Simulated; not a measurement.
# The 2H-MoSTe bilayer (2H stacking) under a gate

How does the 2H-MoSTe bilayer (2H stacking) take up charge from its gate?

Program: an electronic-structure code. Level of theory: plane-wave DFT, PBE-D3(BJ), built-in PAW. Results are calculated unless marked as measured.

## (1) Set-up

The cell holds 6 atoms: 2 Te, 2 Mo and 2 S. Its edges and angles: a = 3.365 Å, b = 3.365 Å, c = 51.249 Å, α = 90.0°, β = 90.0°, γ = 120.0°. Regions: layer 1: 2H-MoSTe, 3 atoms (1 Te, 1 Mo and 1 S); layer 2: 2H-MoSTe, 3 atoms (1 Te, 1 Mo and 1 S). Vacuum lies along c.

## (2) Relaxation

The starting cell is a guess, so the in-plane lattice and the atoms are relaxed first, with the slab cut off from its images along the normal.

The input, input.yaml:

```yaml
crystal:
  lattice:
    - [3.365, 0.0, 0.0]
    - [-1.6825, 2.9141754837, 0.0]
    - [0.0, 0.0, 51.2487031082]
  atoms:
    - { symbol: Te, position: [0.3333333333, 0.6666666667, 0.4009857568] }
    - { symbol: Mo, position: [0.0, 0.0, 0.4399495609] }
    - { symbol: S, position: [0.3333333333, 0.6666666667, 0.469267515] }
    - { symbol: Te, position: [0.0, 0.0, 0.530732485] }
    - { symbol: Mo, position: [0.3333333333, 0.6666666667, 0.5696962891] }
    - { symbol: S, position: [0.0, 0.0, 0.5990142432] }
  periodic: [true, true, false]
kpoints:
  mp_grid: { grid: [12, 12, 1] }
hamiltonian:
  xc: pbe
  dispersion: d3bj
scf:
  occupations: { method: fermi_dirac, width: 0.05 }
  convergence: { dr2_threshold: 1.0e-09 }
relax:
  f_tol: 0.004
  max_steps: 90
  cell: {}
output:
  write_potential: true
  write_density: true
  volumetric_format: npy
```

Started as:

```console
> dft run input.yaml --threads 4 --pin off --max-ram 16384MiB --backend cpu --events-out ev --progress --plain --runs-dir out
```

Then come: gated layer, added electrons 0, start network; gated layer, added electrons 1×10¹³ per cm²; gated layer, added electrons 3×10¹³ per cm²; gated layer, added electrons 6×10¹³ per cm²; gated layer, added electrons 10×10¹³ per cm²; gated layer, added electrons -1×10¹³ per cm²; gated layer, added electrons -3×10¹³ per cm²; gated layer, added electrons -6×10¹³ per cm²; gated layer, added electrons -10×10¹³ per cm²; the series together; the same run with other settings; the same run with other settings: basis.xc_grid = 4. Settings of the main run: cutoff 420 eV, 48×48×1 k-mesh, Fermi-Dirac occupations, smearing width 0.02585 eV, 2 layers, stack 2H-MoSTe bilayer (2H stacking), gates one, above, added electrons 0, PAW set soft 2, distance from the layer to a gate 5 Å.

Before running: what should come out for the gate voltage at 10×10¹³ holes per cm²?

Putting 10×10¹³ holes per cm² on the layer takes -7.27 V on the gate; how far the Fermi level moves against the bands is taken for single layers without spin and with an even electron count alone. The smearing of 0.02585 eV is not small against the gap, so carriers at low density are thermal. Few carriers sample few k-points, so the slopes at the lowest densities depend on the mesh and on the temperature.

```
gap with uncharged gates                    : 0.0546 eV
gate voltage at 10×10¹³ holes per cm²       : -7.27 V
gate voltage at 10×10¹³ electrons per cm²   : +7.94 V
total capacitance near 8×10¹³ holes per cm² : 2.18 µF/cm²
```

The gates are charged sheets behind model barriers, not atoms. Spin-orbit coupling is left out, which matters for the bands of elements this heavy.

Wall times in the study that this comes from, which may hold more runs than are used here (PBE-D3(BJ), TeMoS, 6 atoms, cutoff 420 eV), all on 4 threads of Arm Neoverse V2, shared host:

| run | charge | k-mesh | wall time |
| --- | --- | --- | --- |
| cell relaxation | 0 | 12×12×1 | 86 s |
| SCF, bands and DOS | 0 | 48×48×1 | 3.9 min |
| SCF and bands | -0.009569 | 48×48×1 | 4.1 min |
| SCF and bands | -0.028706 | 48×48×1 | 3.8 min |
| SCF and bands | -0.057411 | 48×48×1 | 3.9 min |
| SCF and bands | -0.095686 | 48×48×1 | 3.6 min |
| SCF and bands | +0.009569 | 48×48×1 | 4.6 min |
| SCF and bands | +0.028706 | 48×48×1 | 4.2 min |
| SCF, bands and DOS | +0.057411 | 48×48×1 | 4.5 min |
| SCF, bands and DOS | +0.095686 | 48×48×1 | 4.7 min |
| SCF and bands (altered settings) | -0.009569 | 48×48×1 | 4.7 min |

[Logs are printed without paths, hosts, clocks, repeated set-up lines and the standing remarks that a program may print on its own settings, such as how far it seeks lower states.]

[Hosts, paths, dates, database ids (printed as entryN), source tags and the programs' standing remarks are cut or masked in the printed files.]

[Maps of the electrostatic potential energy from the program leave out the sawtooth potential of an applied field or a dipole correction, so their vacuum need not be flat; planar profiles and work functions include it.]
